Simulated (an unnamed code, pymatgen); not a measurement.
## What cell gives these lines?

Radiation: neutrons of λ = 1.494 Å. One phase. It contains Zr, N and H.

The pattern is calculated, not measured: kinematic powder neutron diffraction, constant wavelength, bound coherent scattering lengths of natural elements, Lorentz factor 1/(sin² θ cos θ), nuclear scattering alone (pymatgen; no thermal factor). In this Laue class inequivalent planes fall at the same angle; a line is named by one strong member, which may differ between radiations. Listed are lines of intensity 0.1 or more between 5° and 85°.

```tsv
2θ (°)	d (Å)	I
10.753	7.9723	49.5
21.602	3.9862	11.1
31.292	2.7698	16.6
32.651	2.6574	1.3
33.179	2.6164	17.0
38.345	2.2746	100.0
44.024	1.9931	3.0
45.854	1.9176	17.1
55.000	1.6178	53.3
55.696	1.5991	46.8
55.873	1.5945	1.1
56.905	1.5679	13.0
60.439	1.4842	10.5
65.285	1.3849	4.8
65.446	1.3819	8.9
66.074	1.3702	2.3
66.388	1.3645	5.3
68.415	1.3287	11.3
69.643	1.3082	38.1
73.582	1.2473	8.2
74.925	1.2281	8.2
77.150	1.1980	7.5
81.975	1.1389	2.3
82.116	1.1373	31.0
82.842	1.1291	3.7
```

Find the lattice, the cell and the symmetry.

A cell with hexagonal axes accounts for every line: 1/d² = 4(h² + hk + k²)/(3a²) + l²/c². Least squares over the listed lines gives 4/(3a²) = 0.130350 and 1/c² = 0.015734 Å⁻².

| 2θ (°) | 1/d² obs | hkl | 1/d² calc |
| --- | --- | --- | --- |
| 10.753 | 0.01573 | 001 | 0.01573 |
| 21.602 | 0.06293 | 002 | 0.06293 |
| 31.292 | 0.13035 | 100 | 0.13035 |
| 32.651 | 0.14160 | 003 | 0.14160 |
| 33.179 | 0.14609 | 011 | 0.14608 |
| 38.345 | 0.19329 | 012 | 0.19328 |
| 44.024 | 0.25174 | 004 | 0.25174 |
| 45.854 | 0.27196 | 013 | 0.27195 |
| 55.000 | 0.38209 | 104 | 0.38209 |
| 55.696 | 0.39105 | 110 | 0.39105 |
| 55.873 | 0.39334 | 005 | 0.39334 |
| 56.905 | 0.40678 | 111 | 0.40678 |
| 60.439 | 0.45398 | 112 | 0.45398 |
| 65.285 | 0.52140 | 200 | 0.52140 |

(The table shows the first 14 lines; the rest index alike.) Cell: a = 3.1983 Å, c = 7.9723 Å; volume 70.6 Å³.

In the true structure no condition holds for general hkl: the lattice is primitive. The space group sets no further condition on zones or rows. Absences alone leave P3, P-3, P312, P321, P3m1, P31m, P-31m, P-3m1, P6, P-6, P6/m, P622, P6mm, P-6m2, P-62m and P6/mmm; intensities must choose among them.

The lines alone don't give the cell's content. In the model, 1 formula unit of Zr3HN2 fills the cell, 11.8 Å³ a site, density 7.12 g/cm³.

The structure behind the pattern is Zr3HN2 in P-3m1 (no. 164):

```csv
site,atom,x,y,z
2d,Zr,2/3,1/3,0.8289
1b,Zr,0,0,1/2
2d,N,2/3,1/3,0.3371
1a,H,0,0,0
```

A made-up structure: cell and coordinates come from a PBEsol relaxation of a made-up starting structure.

Run times and hardware (Zr3HN2), all on 4 threads of Intel Xeon Platinum 8581C at 2.10GHz (Emerald Rapids), shared host:

| program | run | level | atoms | k-mesh | cutoff | wall time |
| --- | --- | --- | --- | --- | --- | --- |
| pymatgen | neutron powder pattern | – | – | – | – | 1 s |
| unnamed code | cell relaxation | PBEsol | 6 | 9×9×4 | 420 eV | 7.1 s |

[Logs are printed without paths, hosts, clocks, repeated set-up lines and the standing remarks that a program may print on its own settings, such as how far it seeks lower states.]

[A formula made up here can match a known compound.]
